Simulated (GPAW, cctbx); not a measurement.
# Bonding in AlRh as X-rays see it

Aim: compute the bonding part of the density of AlRh, find which reflections carry it, and see how it biases an ordinary refinement.

The structure was built from the caesium chloride structure type, with a starting volume within about 10 % of a database entry's, and then relaxed; it need not be the stable form. All numbers below are calculated.

## 1. Relax the structure

The density hangs on the geometry, so cell and atoms are relaxed first, with the symmetry held. The cutoff is set higher than for the density because stress converges slowly with plane waves.

Settings: GPAW 26.7.0, PBE, 570 eV, 6×6×6 k-points, Fermi–Dirac width 0.1 eV, BFGS to 0.03 eV/Å.

```text
cell
1.0
     3.029093531    0.000000000    0.000000000
     0.000000000    3.029093531    0.000000000
     0.000000000    0.000000000    3.029093531
Al Rh
1 1
Direct
0.000000000 0.000000000 0.000000000
0.500000000 0.500000000 0.500000000
```

```console
$ OMP_NUM_THREADS=1 gpaw python run.py > gpaw.log
```

```text
BFGS:    0      -13.158962        0.285540
BFGS:    1      -13.161840        0.189223
BFGS:    2      -13.164011        0.004682
cell  3.0108 3.0108 3.0108  90.00 90.00 90.00
volume 27.294 A^3, largest force 0.000 eV/A, largest stress 0.05 GPa
```

After 2 steps the volume has changed by -1.8 % and the energy by -0.005 eV; the largest stress left is 0.05 GPa. It took 34 s on 1 core of Intel(R) Xeon(R) Processor @ 2.80GHz (Skylake/Cascade Lake) (shared host), peak memory 0.16 GiB.

Relaxed structure: Pm-3m (no. 221), a = 3.0108 Å, b = 3.0108 Å, c = 3.0108 Å, α = 90.00°, β = 90.00°, γ = 90.00°.

| atom | mult. | x | y | z |
| --- | --- | --- | --- | --- |
| Rh1 | 1 | 1/2 | 1/2 | 1/2 |
| Al1 | 1 | 0 | 0 | 0 |

## 2. Density and charge transfer

X-rays see the whole electron density, so the PAW density is rebuilt with its core regions. Subtracting spherical free atoms from the same code cancels the cores and leaves the deformation density Δρ, the part due to bonding.

Settings: PBE, 450 eV, 8×8×8 k-points, Fermi–Dirac width 0.1 eV; primitive cell of 2 atoms.

```console
$ OMP_NUM_THREADS=1 gpaw python run.py > gpaw.log
```

```text
|iter:   1|       0s |  -13.753307 | +0.47 |       |
|iter:   2|       1s |  -13.551256 | -1.85 | -1.03 |
|iter:   3|       2s |  -13.155527 | -1.46 | -1.10 |
...
|iter:   7|       6s |  -13.138137c| -5.00 | -3.12 |
|iter:   8|       7s |  -13.138138c| -6.84 | -4.06c|
|iter:   9|       8s |  -13.138138c| -7.45c| -4.39c|
```

```text
grid (30, 30, 30)  electrons 58.000  moved by bonding 0.418 e
deformation density beyond 0.5 A of the nuclei: max 0.065, min -0.375 e/A^3
atom        x       y       z   Voronoi charge  moment
Rh1    0.5000  0.5000  0.5000     -0.037       0.00
Al2    0.0000  0.0000  0.0000      0.037       0.00
mean inner potential of superposed free atoms 26.241 V
total magnetic moment 0.000 muB
```

Deformation density in a plane through the shortest contact of the Rh atom at the origin, in 0.01 e/Å³ (clipped at ±99); x from -1.6 to 4.2 Å, y from 2.4 down to -2.4 Å:

```text
  .   4   3   4  -2  -5   .   .  -5   0   4   3   .   .   .   3
-23 -17   0   3  -1  -5  -4  -5  -5   0   3   0  -3   2 -32  -5
 -4  -4   2   4   2  -1  -3  -4  -2   1   3   3   2   0  -6   0
  3   3   4   3   3   4   3   1   1   1   1   2   3   3   3   4
  2   4   0  -8  -3   3   2   3   1  -2  -4  -4  -2   1   3   3
  0   3  -2 -26   .  -1  -1   3   1  -4  -5   .  -6  -3   3   2
  0   4   3   .   .   .   4   4   1  -5   .   .   .  -4   3   3
  0   3   0  -4   . -33  -5   3   2  -4  -5   .  -6  -3   2   2
  1   3   2   2   0  -8  -2   3   3   0  -3  -5  -4  -1   2   3
  1   1   2   4   3   2   4   4   3   4   3   1   1   1   1   2
 -1  -4  -3  -1   1   3   3  -2  -6   2   2   3   2   0  -3  -4
 -4  -6  -4  -6  -2   3   2 -10 -32   6  -2   1   3  -1  -6  -4
 -5   .   .   .  -4   3   3   3   .   .   4   3   4  -2  -5   .
```

Atoms in or within 0.15 Å of the plane: Rh (0.0, 0.0), Al (2.6, 0.0) Å. Dots mark points within about 0.45 Å of a nucleus; large values next to them are atomic features.

Rh gains most (-0.04 e) and Al loses most (+0.04 e), as electronegativity suggests. Along the shortest contact from the Rh atom at the map's origin, Rh–Al at 2.61 Å, Δρ is +0.04 e/Å³ at the midpoint; the highest value on the line, +0.06, lies at the edge of the range, 0.5 Å from Rh, and is an atomic rather than a bond feature: little piles up between the atoms, as is usual in a metallic crystal, which this run finds. At the midpoints of other shortest contacts it is +0.04 (Rh–Rh, 3.01 Å) and +0.01 (Al–Al, 3.01 Å) e/Å³. Point values carry grid noise of about 0.01 e/Å³. The run needed 9 iterations, 16 s.

## 3. From the density to structure factors

The Fourier components of Δρ, added to those of the free atoms, give the static X-ray structure factors; the Mott–Bethe relation turns them into the Fourier components V of the potential that fast electrons feel.

```text
static structure factors of the conventional cell: F in electrons, V (Mott-Bethe) in volts
   h  k  l      d  |F| table  |F| free   |F| DFT   change   |V| free  |V| DFT  change %
   0  1  0  3.0108    28.332    28.258    28.246   -0.012     5.697    5.715      0.3
   0  1  1  2.1290    42.757    42.708    42.474   -0.234    11.640   11.818      1.5
   1  1  1  1.7383    23.280    23.280    23.219   -0.062     4.425    4.456      0.7
   0  2  0  1.5054    36.677    36.665    36.565   -0.100     8.120    8.158      0.5
   0  2  1  1.3465    20.400    20.452    20.419   -0.034     3.516    3.526      0.3
   1  2  1  1.2292    32.805    32.825    32.887    0.062     6.388    6.372     -0.2
   0  2  2  1.0645    30.035    30.067    30.136    0.069     5.316    5.302     -0.2
   1  2  2  1.0036    17.496    17.562    17.595    0.033     2.442    2.437     -0.2
   0  3  0  1.0036    17.496    17.562    17.483   -0.079     2.442    2.456      0.5
   0  3  1  0.9521    27.935    27.959    27.941   -0.017     4.573    4.576      0.1
   1  3  1  0.9078    16.703    16.745    16.730   -0.015     2.111    2.113      0.1
```

The largest X-ray change is -0.23 e on 011, 0.5 % of |F|. For electrons V goes as (Z − F)/g², so a change of F counts against Z − F, which is small at low angle and wherever the atoms' terms cancel: |V| of 011 moves by +1.5 % (11.64 to 11.82 V) against -0.5 % in |F|. The last three rows still change by up to 0.08 e, so the effect has not died out in this range. The tabulated Hartree–Fock atoms differ from the free DFT atoms by up to 0.07 e, so the choice of reference atom matters too.

## 4. How cheap can the run be?

Cutoff and k-mesh: one is changed at a time, to find what the result needs.

```
         run  ΔF 011 (e)  ΔF 020 (e)  ΔF 030 (e)  q(Rh) (e)  moved (e)   time
450 eV 8×8×8      -0.234      -0.100      -0.079     -0.037      0.418   16 s
250 eV 8×8×8      -0.242      -0.094      -0.060     -0.035      0.466   12 s
350 eV 8×8×8      -0.236      -0.100      -0.075     -0.035      0.428   13 s
750 eV 8×8×8      -0.234      -0.100      -0.079     -0.037      0.420   23 s
450 eV 3×3×3      -0.241      -0.107      -0.086     -0.062      0.439  7.7 s
450 eV 4×4×4      -0.223      -0.098      -0.074     -0.036      0.397  9.8 s
```

Within 0.01 e of the base on all three: 450 eV 3×3×3, 350 eV 8×8×8 and 750 eV 8×8×8. The largest error, 0.019 e, comes with 250 eV 8×8×8. The moved charge is off by up to 11 % among these runs. Times are from shared hosts.

## 5. What a spherical-atom refinement makes of it

Routine crystallography fits spherical atoms. To see the bias, intensities are simulated from tabulated atoms plus the DFT change ΔF, so that bonding alone can misfit (1236 reflections of the full sphere, merged to the counts below, to 0.45 Å, 1 % proportional noise plus counting noise, assumed isotropic U as listed, Δρ smeared by the mean U) and refined with cctbx over different ranges.

| range | data | R1 | GooF | U Rh1 (true 0.0061) | U Al1 (true 0.0092) | largest shift (Å) | Δρ max, min (e/Å³) |
| --- | --- | --- | --- | --- | --- | --- | --- |
| all data | 51 | 0.0023 | 1.47 | 0.0061 | 0.0092 | 0.0000 | 0.15, -0.25 |
| low resolution, d > 0.84 | 12 | 0.0026 | 1.79 | 0.0058 | 0.0089 | 0.0000 | 0.09, -0.07 |
| high order, d < 0.75 | 36 | 0.0019 | 1.16 | 0.0061 | 0.0092 | 0.0000 | 0.10, -0.09 |
| occupancies free, d > 0.7 | 19 | 0.0023 | 1.67 | 0.0059 | 0.0092 | 0.0000 | 0.08, -0.17 |

With all data GooF is 1.47, so the misfit of spherical atoms stands above the noise; the top residual peak lies 1.51 Å from Rh and 1.51 Å from Rh, between them. U of Rh1 is off by -5 % at low resolution and by +0 % from high-order data, where mostly the cores scatter (GooF 1.16). Symmetry fixes every coordinate, so the shifts are zero by construction. With Rh1 held at 1 and the scale free, the other occupancies refine to Al1 1.002(0.006), within three s.u. of full.

## 6. Answer

Bonding moves 0.42 e in the primitive cell of AlRh and changes the structure factors of the conventional cell in the table above by at most 0.23 e (011, 0.5 %). The shortest bond, Rh–Al, has Δρ = +0.04 e/Å³ at its midpoint, with no localised bond charge. Within 0.01 e of the base on all three: 450 eV 3×3×3, 350 eV 8×8×8 and 750 eV 8×8×8. The largest error, 0.019 e, comes with 250 eV 8×8×8. The moved charge is off by up to 11 % among these runs. With all data GooF is 1.47, so the misfit of spherical atoms stands above the noise. Limits: static density, frozen cores, no spin–orbit coupling.

[Outputs are excerpts: Python notices, other lines and further rows are left out; steps that failed or that the build refused (PBEsol, TPSS) are not shown.]

[Logs are printed without paths, hosts, clocks, repeated set-up lines and the standing remarks that a program may print on its own settings, such as how far it seeks lower states.]
